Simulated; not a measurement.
## Pb(100) / 4.0 Å vacuum / Li(100) under bias

How does Pb(100) / 4.0 Å vacuum / Li(100) conduct as the bias rises, and where does the voltage fall?

Main program and level: unnamed code; plane-wave DFT, PBE, PAW files; density and current solved under bias between two reservoirs (Landauer), atoms on ideal sites; PAW set soft_1.

## (1) Starting point

The cell holds 24 atoms: 10 Pb and 14 Li. Cell: a = 3.501 Å, b = 3.501 Å, c = 63.214 Å, α = 90.0°, β = 90.0°, γ = 90.0°. It derives from Pb and Li. Regions: left lead, 10 atoms (10 Pb); right lead, 14 atoms (14 Li). Vacuum lies along c.

## (2) The bias sweep

The density is solved on a 6×6 mesh with one point along the slab's normal, since vacuum closes the cell; the transmission takes a finer 16×16 mesh, because tunnelling weighs small parts of the zone. The current is taken at 300 K, and the energy step of 0.036 eV resolves that Fermi function; the density is filled with the wider smearing of 0.1 eV, which the coarser mesh needs. The outer part of each lead acts as a reservoir. Both signs of the bias are run because the two electrodes differ.

Input file input.yaml:

```yaml
crystal:
  lattice:
    - [3.5007442523, 0.0, 0.0]
    - [0.0, 3.5007442523, 0.0]
    - [0.0, 0.0, 63.2144023372]
  atoms:
    - { symbol: Pb, position: [0.0, 0.0, 0.110734259] }
    - { symbol: Pb, position: [0.5, 0.5, 0.1498930568] }
    - { symbol: Pb, position: [0.0, 0.0, 0.1890518546] }
    - { symbol: Pb, position: [0.5, 0.5, 0.2282106524] }
    - { symbol: Pb, position: [0.0, 0.0, 0.2673694502] }
    - { symbol: Pb, position: [0.5, 0.5, 0.3065282481] }
    - { symbol: Pb, position: [0.0, 0.0, 0.3456870459] }
    - { symbol: Pb, position: [0.5, 0.5, 0.3848458437] }
    - { symbol: Pb, position: [0.0, 0.0, 0.4240046415] }
    - { symbol: Pb, position: [0.5, 0.5, 0.4631634393] }
    - { symbol: Li, position: [0.5, 0.5, 0.5264401587] }
    - { symbol: Li, position: [0.0, 0.0, 0.5543498189] }
    - { symbol: Li, position: [0.5, 0.5, 0.5822594791] }
    - { symbol: Li, position: [0.0, 0.0, 0.6101691393] }
    - { symbol: Li, position: [0.5, 0.5, 0.6380787994] }
    - { symbol: Li, position: [0.0, 0.0, 0.6659884596] }
    - { symbol: Li, position: [0.5, 0.5, 0.6938981198] }
    - { symbol: Li, position: [0.0, 0.0, 0.72180778] }
    - { symbol: Li, position: [0.5, 0.5, 0.7497174401] }
    - { symbol: Li, position: [0.0, 0.0, 0.7776271003] }
    - { symbol: Li, position: [0.5, 0.5, 0.8055367605] }
    - { symbol: Li, position: [0.0, 0.0, 0.8334464207] }
    - { symbol: Li, position: [0.5, 0.5, 0.8613560808] }
    - { symbol: Li, position: [0.0, 0.0, 0.889265741] }
kpoints:
  mp_grid: { grid: [6, 6, 1] }
hamiltonian:
  xc: pbe
  pseudopotentials: { kind: paw, paw: { folder: soft_1 } }
scf:
  occupations: { method: fermi_dirac, width: 0.1 }
  max_iter: 80
output:
  current_voltage:
    leads: [[4, 6], [16, 18]]
    bias: [0.5, -0.5, 1.0, -1.0]
    kmesh: [16, 16]
    de: 0.036
    electrode_ends: [9, 10]
  write_potential: true
  write_density: true
  volumetric_format: npy
  elf: true
```

Command:

```bash
$ dft run input.yaml --threads 4 --pin off --max-ram 15360MiB --backend cpu --events-out ev --progress --plain --runs-dir out
```

Numbers of over 12 decimals in the logs are rounded to 6 here.

The log of the run:

```text
Engine: dft, aarch64-unknown-linux-gnu
Pseudopotentials: kind: paw
Pseudopotential: Pb, paw, valence charge 14, recommended cutoff 420 eV (normal), soft_1/Pb.paw
Pseudopotential: Li, paw, valence charge 3, recommended cutoff 420 eV (normal), soft_1/Li.paw
Functional definition: PBE
  parameter kappa = 0.804
  parameter beta = 0.066725
  exchange = pbe_x(kappa = kappa, mu = beta*pi^2/3)
  correlation = pbe_c(beta = beta)
Crystal: 24 atoms, lattice volume = 774.706 Å³
Basis set: ecut = 420 eV, 15071 PW (Γ)
Bands: 115, of which v1, the nominal top of the filled ones, is band 91 counted from 1 (90 counted from 0)
Symmetry: 8 space group operations
Space group: P4mm (ITA 99), of the structure as read, at distance tolerance 9.2e-5 Å
k-points: 10 of 36
Non-local potential: Pb, projectors of the file, l = 0: 2, l = 1: 2, l = 2: 2, l = 3: 1
Non-local potential: Li, projectors of the file, l = 0: 3, l = 1: 2, l = 2: 1
PAW form: soft (Blöchl's): semilocal exchange-correlation on the pseudo side does not see the compensation charge
PAW one-centre angular grid: Pb, 590 points (default); XC on 64 Gauss nodes
PAW one-centre angular grid: Li, 110 points (default); XC on 96 Gauss nodes
Initial density: superposition of atomic densities (neutral atoms: chi_scale 0, normalization atom)
Initial wavefunctions: pseudopotential atomic-orbital guess
Functional: x = pbe(κ = 0.804, μ = 0.219515), c = pbe(β = 0.066725)
SCF iter   1: F=—  HF=-121957.761722 eV  |F-HF|=—  |Δ(HF+E_count)|=         —  Δρ=1.58e-2  dr2=1.13e3  ethr=3.10e-3  ⟨swp⟩=11.9  Hψ=6600  notcnv=0  defer=12
preconditioner: auto → LDOS  [metal: Δε(μ)=0.052 eV  Ē_g=13.898 eV  σ=0.100 eV  W_gap=0.13  n_scr=134 (ndim 8)  ℏωp=16.6 eV  f_vac=0.165  D(μ)=10.25/eV (n_scr^D=30)  β→1.0]
SCF iter   2: F=—  HF=-121953.253950 eV  |F-HF|=—  |Δ(HF+E_count)|=    4.51e0  Δρ=7.27e-3  dr2=1.49e2  ethr=3.10e-3  ⟨swp⟩=4.1  Hψ=1961  notcnv=0  defer=34
SCF iter   3: F=—  HF=-121952.785110 eV  |F-HF|=—  |Δ(HF+E_count)|=   4.69e-1  Δρ=1.73e-3  dr2=4.18e0  ethr=3.10e-3  ⟨swp⟩=3.0  Hψ=1543  notcnv=0  defer=20
SCF iter   4: F=—  HF=-121952.768146 eV  |F-HF|=—  |Δ(HF+E_count)|=   1.70e-2  Δρ=6.28e-4  dr2=1.17e-1  ethr=2.30e-3  ⟨swp⟩=1.0  Hψ=1128  notcnv=0  defer=21
SCF iter   5: F=—  HF=-121952.767043 eV  |F-HF|=—  |Δ(HF+E_count)|=   1.10e-3  Δρ=2.15e-4  dr2=4.02e-2  ethr=6.43e-5  ⟨swp⟩=1.1  Hψ=1129  notcnv=0  defer=22
SCF iter   6: F=—  HF=-121952.766952 eV  |F-HF|=—  |Δ(HF+E_count)|=   9.12e-5  Δρ=5.46e-5  dr2=1.62e-4  ethr=2.21e-5  ⟨swp⟩=1.0  Hψ=1147  notcnv=0  defer=22
SCF iter   7: F=—  HF=-121952.766953 eV  |F-HF|=—  |Δ(HF+E_count)|=   8.99e-7  Δρ=1.89e-5  dr2=1.15e-5  ethr=8.91e-8  ⟨swp⟩=2.1  Hψ=1460  notcnv=0  defer=22
SCF iter   8: F=—  HF=-121952.767207 eV  |F-HF|=—  |Δ(HF+E_count)|=   2.54e-4  Δρ=5.10e-6  dr2=1.94e-6  ethr=6.34e-9  ⟨swp⟩=2.1  Hψ=1720  notcnv=0  defer=22
SCF iter   9: F=—  HF=-121952.767207 eV  |F-HF|=—  |Δ(HF+E_count)|=   9.82e-9  Δρ=2.66e-6  dr2=1.13e-7  ethr=1.06e-9  ⟨swp⟩=2.6  Hψ=1790  notcnv=0  defer=22
SCF iter  10: F=-121952.767207 eV  HF=-121952.767207 eV  |F-HF|=2.13e-8  |Δ(HF+E_count)|=   1.59e-8  Δρ=4.77e-7  dr2=2.47e-8  ethr=5.49e-11  ⟨swp⟩=12.2  Hψ=4303  notcnv=0
SCF 1 converged in 10 iterations: F = -121952.767207 eV  dr2 = 2.47e-8
  greatest PAW one-centre occupation: 1.000 electrons in one spin orbital (limit 2), on the Li atom at site 23 (counted from 0), in its partial waves of l = 0
bias +0 V, iteration  1: dr2 9.06e-3 eV, mean Fermi level 4.0195 eV
bias +0 V, iteration  2: dr2 8.99e-4 eV, mean Fermi level 4.0228 eV
bias +0 V, iteration  3: dr2 3.41e-4 eV, mean Fermi level 4.0224 eV
bias +0 V, iteration  4: dr2 1.56e-5 eV, mean Fermi level 4.0227 eV
bias +0 V, iteration  5: dr2 6.67e-7 eV, mean Fermi level 4.0228 eV
bias +0 V, iteration  6: dr2 7.07e-8 eV, mean Fermi level 4.0228 eV
bias +0.5 V, iteration  1: dr2 1.25e2 eV, mean Fermi level 4.0084 eV
bias +0.5 V, iteration  2: dr2 8.46e0 eV, mean Fermi level 4.0146 eV
bias +0.5 V, iteration  3: dr2 5.64e-2 eV, mean Fermi level 4.0241 eV
bias +0.5 V, iteration  4: dr2 1.47e-4 eV, mean Fermi level 4.0224 eV
bias +0.5 V, iteration  5: dr2 5.72e-5 eV, mean Fermi level 4.0228 eV
bias +0.5 V, iteration  6: dr2 2.73e-5 eV, mean Fermi level 4.0226 eV
bias +0.5 V, iteration  7: dr2 2.78e-6 eV, mean Fermi level 4.0227 eV
bias +0.5 V, iteration  8: dr2 7.44e-7 eV, mean Fermi level 4.0227 eV
bias +0.5 V, iteration  9: dr2 5.72e-8 eV, mean Fermi level 4.0227 eV
bias -0.5 V, iteration  1: dr2 2.90e-2 eV, mean Fermi level 4.0251 eV
bias -0.5 V, iteration  2: dr2 1.16e-3 eV, mean Fermi level 4.0243 eV
bias -0.5 V, iteration  3: dr2 2.76e-5 eV, mean Fermi level 4.0245 eV
bias -0.5 V, iteration  4: dr2 1.66e-6 eV, mean Fermi level 4.0244 eV
bias -0.5 V, iteration  5: dr2 4.06e-7 eV, mean Fermi level 4.0244 eV
bias -0.5 V, iteration  6: dr2 2.84e-8 eV, mean Fermi level 4.0244 eV
bias +1 V, iteration  1: dr2 7.72e-2 eV, mean Fermi level 4.0177 eV
bias +1 V, iteration  2: dr2 1.18e-3 eV, mean Fermi level 4.0190 eV
bias +1 V, iteration  3: dr2 9.49e-4 eV, mean Fermi level 4.0181 eV
bias +1 V, iteration  4: dr2 1.45e-5 eV, mean Fermi level 4.0181 eV
bias +1 V, iteration  5: dr2 5.44e-7 eV, mean Fermi level 4.0180 eV
bias +1 V, iteration  6: dr2 4.14e-7 eV, mean Fermi level 4.0180 eV
bias +1 V, iteration  7: dr2 4.22e-8 eV, mean Fermi level 4.0180 eV
bias -1 V, iteration  1: dr2 1.02e-1 eV, mean Fermi level 4.0295 eV
bias -1 V, iteration  2: dr2 1.53e-3 eV, mean Fermi level 4.0254 eV
bias -1 V, iteration  3: dr2 1.28e-4 eV, mean Fermi level 4.0256 eV
bias -1 V, iteration  4: dr2 1.00e-5 eV, mean Fermi level 4.0254 eV
bias -1 V, iteration  5: dr2 7.12e-7 eV, mean Fermi level 4.0253 eV
bias -1 V, iteration  6: dr2 1.95e-7 eV, mean Fermi level 4.0253 eV
bias -1 V, iteration  7: dr2 4.72e-8 eV, mean Fermi level 4.0253 eV
transmission: 144 of 1395 steps passed
transmission: 279 of 1395 steps passed
[...]
transmission: 1395 of 1395 steps passed
WARN: The output density's exchange-correlation potential varies sharply where the density is thin. Do not read a vacuum level from v_tot or v_xc, or from such a field of the output density. On a cell that repeats whose density bears no net charge and no dipole along the vacuum's axis use v_es (v_loc + v_h of the components); under efield.dipole_correction with no amplitude use v_es + v_field, which holds any externa [...]
SCF converged after 10 iterations
Free energy (F): -121952.767207 eV
Harris-Foulkes:  -121952.767207 eV  (|F-HF|=2.13e-8)
Internal energy: -121952.299833 eV  (E = F + TS)
E sigma→0 (E₀):  -121952.533520 eV
Entropy (-TS):   -0.467374 eV (-19.474 meV/atom)
Fermi energy:    4.020969 eV
--- Per-component energies (eV) ---
  E_band       = -2506.224646
  E_kinetic    = 3146.817634
  E_local      = -345896.628551  (includes V_loc(G=0)·N_el)
  E_nonlocal   = 2773.430386
  E_hartree    = 170966.036748
  E_xc         = -2170.795138
  E_vxc        = -1525.120229  (∫ρ·V_xc dr)
  E_paw        = -104266.419192  (= ΣΔE_a)
  E_vpaw       = -2936.909936  (= ΣTr[D̂ρ^β])
  E_aug_tail   = 0.003533  (compensation charges beyond the density's cutoff)
  E_ewald      = 153495.254746
  E_smearing   = -0.467374  (= −TS)
  E_closure    = -0.000000  (closes the sum)
  Σ components = -121952.767207   (vs F -121952.767207, Δ=0.00e0)
--- Band table (eV; the first three rows and the last of 10) ---
  k-point 0: bands = [... 87 lower, 4.4083, 4.7987, 5.2716, 5.7833, 6.0559, 6.0559, 6.2291, 6.2466, ... 20 higher]
  k-point 1: bands = [... 87 lower, 3.9736, 4.0039, 4.1900, 4.4829, 4.6774, 4.9164, 5.2490, 5.4609, ... 20 higher]
  k-point 2: bands = [... 87 lower, 3.0109, 3.3167, 3.4504, 3.6033, 4.0178, 4.2277, 4.4832, 4.6624, ... 20 higher]
  k-point 9: bands = [... 87 lower, 3.7322, 4.2977, 4.3006, 4.3904, 4.3904, 4.4814, 4.4814, 4.5431, ... 20 higher]
--- Current–voltage curve ---
  leads      : [4, 6] from 7.00 to 29.28 and [16, 18] from 33.28 to 56.21 Å, reservoirs outside 21.18 and 41.62
  electrodes : end at 29.28 and 33.28 Å
  density    : 161 bands, filled at a thermal energy of 1.000e-1 eV; current at 300 K
  bias (V)   current (A)   every other point   every other energy   edges, levels   drop (V)   electrons moved   misfit (meV)   iterations
        +0      0.0000e0            0.0000e0             0.0000e0        0.0000e0     +0.000            0.00e0           47.0   6
      +0.5     1.7181e-5           1.7439e-5            1.7182e-5       9.4672e-9     +0.413           1.17e-2           69.5   9
      -0.5    -1.7221e-5          -1.7265e-5           -1.7229e-5       1.1308e-8     -0.396          -1.18e-2           34.5   6
        +1     3.1876e-5           3.4059e-5            3.1886e-5       1.0195e-8     +0.820           2.23e-2           79.8   7
        -1    -3.4052e-5          -3.3217e-5           -3.4058e-5       3.8075e-8     -0.786          -2.41e-2           58.8   7
  At 0 V the conductance is 3.4351e-5 S, 2.8030e14 S/m².
```

Elapsed: 17 min, on 4 threads of Arm Neoverse V1, shared host; peak memory 3.1 GiB; 62 min of CPU time.

This step gave:

```
free energy                               : -121952.7672 eV
energy at zero smearing                   : -121952.5335 eV
Fermi energy                              : 4.021 eV
conductance at 0 V                        : 2.80e14 S/m²
conductance at 0 V per cell               : 0.4433 G₀
current at 0.5 V                          : 1.72e-5 A
voltage drop at 0.5 V                     : 0.4128 V
current at -0.5 V                         : -1.72e-5 A
voltage drop at -0.5 V                    : -0.3965 V
current at 1 V                            : 3.19e-5 A
voltage drop at 1 V                       : 0.8202 V
current at -1 V                           : -3.41e-5 A
voltage drop at -1 V                      : -0.7856 V
cell area                                 : 12.26 Å²
I/V at the lowest positive bias, per cell : 0.4435 G₀
```

Cell area 12.255 Å². The current through one cell, I by bias:

```csv
bias (V),"current through one cell, I (μA)"
-1.000,-34.1
-0.500,-17.2
0.000,0
0.500,17.2
1.000,31.9
```

Curves for up to five of the biases; the window between the two Fermi levels is ±V/2. Table of transmission per spin, zone mean by energy, zero at the mean Fermi level; read off at these points:

```csv
energy (eV),0 V,0.5 V,-0.5 V,1 V,-1 V
-0.792,-,-,-,0.249,0.282
-0.720,-,-,-,0.262,0.297
-0.648,-,-,-,0.285,0.317
-0.540,-,0.322,0.333,0.317,0.337
-0.468,-,0.334,0.360,0.332,0.337
-0.396,-,0.345,0.356,0.329,0.343
-0.324,-,0.355,0.383,0.356,0.371
-0.252,0.376,0.362,0.373,0.370,0.390
-0.144,0.421,0.406,0.407,0.381,0.433
-0.072,0.436,0.412,0.424,0.381,0.411
0.000,0.436,0.455,0.461,0.419,0.446
0.072,0.461,0.472,0.469,0.431,0.457
0.144,0.489,0.494,0.456,0.450,0.494
0.252,0.526,0.502,0.516,0.469,0.489
0.324,-,0.507,0.508,0.487,0.493
0.396,-,0.518,0.547,0.473,0.511
0.468,-,0.532,0.541,0.462,0.537
0.540,-,0.528,0.563,0.453,0.551
0.648,-,-,-,0.480,0.562
0.720,-,-,-,0.474,0.551
0.792,-,-,-,0.422,0.560
```

The open channels of the leads at 0 V, zone mean by energy, zero at the Fermi level:

```csv
energy (eV),channels left,channels right
-0.288,1.50,1.08
-0.252,1.53,1.08
-0.216,1.53,1.11
-0.180,1.50,1.11
-0.144,1.53,1.14
-0.108,1.53,1.14
-0.072,1.53,1.16
-0.036,1.53,1.14
0.000,1.56,1.16
0.036,1.56,1.19
0.072,1.53,1.22
0.108,1.53,1.22
0.144,1.65,1.22
0.180,1.66,1.22
0.216,1.64,1.22
0.252,1.61,1.25
0.288,1.58,1.30
```

Table of Hartree potential energy less that at 0 V, planar mean by z:

```csv
z (Å),0.5 V (eV),-0.5 V (eV),1 V (eV),-1 V (eV)
2.5,0.110,-0.109,0.221,-0.213
5.0,0.220,-0.220,0.440,-0.436
7.5,0.249,-0.247,0.495,-0.496
10.0,0.246,-0.244,0.489,-0.490
12.5,0.240,-0.239,0.477,-0.480
15.0,0.232,-0.230,0.460,-0.464
17.5,0.222,-0.221,0.437,-0.445
20.0,0.215,-0.206,0.422,-0.416
22.5,0.211,-0.205,0.415,-0.411
25.0,0.205,-0.199,0.411,-0.400
27.5,0.182,-0.180,0.370,-0.362
30.0,0.192,-0.189,0.394,-0.390
32.5,-0.126,0.134,-0.224,0.279
35.0,-0.193,0.183,-0.370,0.366
37.5,-0.195,0.186,-0.383,0.372
40.0,-0.211,0.200,-0.433,0.389
42.5,-0.193,0.186,-0.379,0.369
45.0,-0.202,0.202,-0.402,0.399
47.5,-0.226,0.221,-0.458,0.445
50.0,-0.234,0.239,-0.472,0.479
52.5,-0.246,0.248,-0.497,0.495
55.0,-0.249,0.250,-0.502,0.501
57.5,-0.254,0.251,-0.508,0.506
60.0,-0.161,0.161,-0.325,0.330
62.5,-0.0435,0.0435,-0.0880,0.0940
```

ELF in the ca plane at fractional y = 0.000, with atoms of Pb and Li within 0.2 Å of it. It is the smooth field of the valence electrons, not physical close to the nuclei.

Ten even steps from '0' (0.09 × 1e-1) to '9' (9.68 × 1e-1), each cell a mean:
```
31100134310143211100000012456401782036630287
21111123433443211111000013466520000156651000
21111122334332222211100013567764212466665211
22222111222222222221110113567777655666666655
22222111112222222221110113567777666666666666
22211112233322222221110013567776444566666544
21111123344432221111100013566641000356663100
21111123421243211110000013456510340046640043
31100134300033211000000012455302994036630499
```
Columns run along c (16.0 Å, from fractional 0.37 to 0.62 of the cell), rows up along a (3.5 Å). Atoms in or near the plane, at fractional coordinates: Pb at (0.42, 0.00), Li at (0.55, 0.00), Li at (0.61, 0.00).

Electrostatic potential energy in the ca plane at fractional y = 0.000, with atoms of Pb and Li within 0.2 Å of it. With pseudopotentials it is smooth inside the atoms' cores, unlike the true potential.

Ten even steps from '0' (-35 eV) to '9' (8 eV), each cell a mean:
```
89999986000017999999999999999986215899998512
99999997400158999999999999999998768999999866
99999999865789999999999999999999999999999999
99999999988999999999999999999999999999999999
99999999999999999999999999999999999999999999
99999999888899999999999999999999999999999999
99999998632478999999999999999998888999999888
89999997100037999999999999999987446899998644
89999985001016999999999999999985004899998400
```
Columns run along c (16.0 Å, from fractional 0.37 to 0.62 of the cell; values clipped at the 3rd and 97th percentile), rows up along a (3.5 Å). Atoms in or near the plane, at fractional coordinates: Pb at (0.42, 0.00), Li at (0.55, 0.00), Li at (0.61, 0.00).

Valence density in the ca plane at fractional y = 0.000, with atoms of Pb and Li within 0.2 Å of it. It is the smooth field of the valence electrons, not physical close to the nuclei.

Values in e/Å³, 5 rows by 16 columns, each cell a mean:
```
0.1 0.1 0.3 3.6 1.7 0.1 0.0 0.0 0.0 0.0 0.0 0.7 1.0 0.0 0.1 1.6
0.1 0.1 0.1 0.5 0.3 0.1 0.1 0.0 0.0 0.0 0.0 0.1 0.1 0.0 0.1 0.1
0.1 0.1 0.1 0.1 0.1 0.1 0.1 0.0 0.0 0.0 0.0 0.1 0.1 0.0 0.1 0.0
0.1 0.1 0.2 0.9 0.5 0.1 0.1 0.0 0.0 0.0 0.0 0.1 0.1 0.0 0.1 0.1
0.1 0.1 0.4 4.7 2.3 0.1 0.0 0.0 0.0 0.0 0.0 1.4 1.9 0.0 0.1 3.2
```
Columns run along c (16.0 Å, from fractional 0.37 to 0.62 of the cell), rows up along a (3.5 Å). Atoms in or near the plane, at fractional coordinates: Pb at (0.42, 0.00), Li at (0.55, 0.00), Li at (0.61, 0.00).

The biased cycles converged, and the potential of a lead differs from one period to the next by at most 80 meV, more than the few hundredths of an eV wanted.

By hand: at 1 V the transmission averages 0.412 per spin between −V/2 and V/2, so I ≈ G0 T V = 7.748×10⁻⁵ S × 0.412 × 1 V = 3.2e-5 A, against 3.2e-5 A from the program's sum.

## (3) Slope of the curve

This step: plane-wave DFT, PBE, PAW files; density and current solved under bias between two reservoirs (Landauer), differences of the sweep; PAW set soft_1.

dI/dV by differences against bias:

```csv
bias (V),dI/dV by differences (G0 a cell)
-0.750,0.434
-0.250,0.445
0.250,0.444
0.750,0.379
```

Rectification, by row:

```csv
|V| (V),I(+V) / |I(-V)|
0.5,0.9977
1,0.9361
```

## (4) What came out

| Property | Result |
| --- | --- |
| conductance at 0 V | 2.8e14 S/m² |
| current density at -1 V | -2.78e14 A/m² |
| current density at -0.5 V | -1.41e14 A/m² |
| current density at 0.5 V | 1.40e14 A/m² |
| current density at 1 V | 2.60e14 A/m² |
| voltage drop at 1 V | 0.820 V |

What this shows: The junction passes 2.6e14 A/m² at 1 V and has a conductance of 2.8e14 S/m² at 0 V. With 0.44 G0 per surface cell the junction passes 38 % of the leads' 1.2 channels, far from deep tunnelling. 82.0 % of the bias falls between the cuts in the two leads at 1 V, the rest at the reservoirs. From 0.5 to 1 V in size, I/V changes by a factor of 0.93 on the positive branch (near linear) and 0.99 on the negative one (near linear). At ±1 V the two directions differ by 6.8 % (2.5 % on the half mesh), too little to show a rectification. The leads' potential fails to repeat by up to 80 meV, more than the few hundredths of an eV wanted. On every other k-point the current differs by up to 6.8 % (at 1 V), a sign, though no proof, that the mesh serves. Spin-orbit coupling is left out, which matters for Pb.

[Logs are printed without paths, hosts, clocks, repeated set-up lines and the standing remarks that a program may print on its own settings, such as how far it seeks lower states.]

[Hosts, paths, dates, database ids (printed as entryN), source tags and the programs' standing remarks are cut or masked in the printed files.]
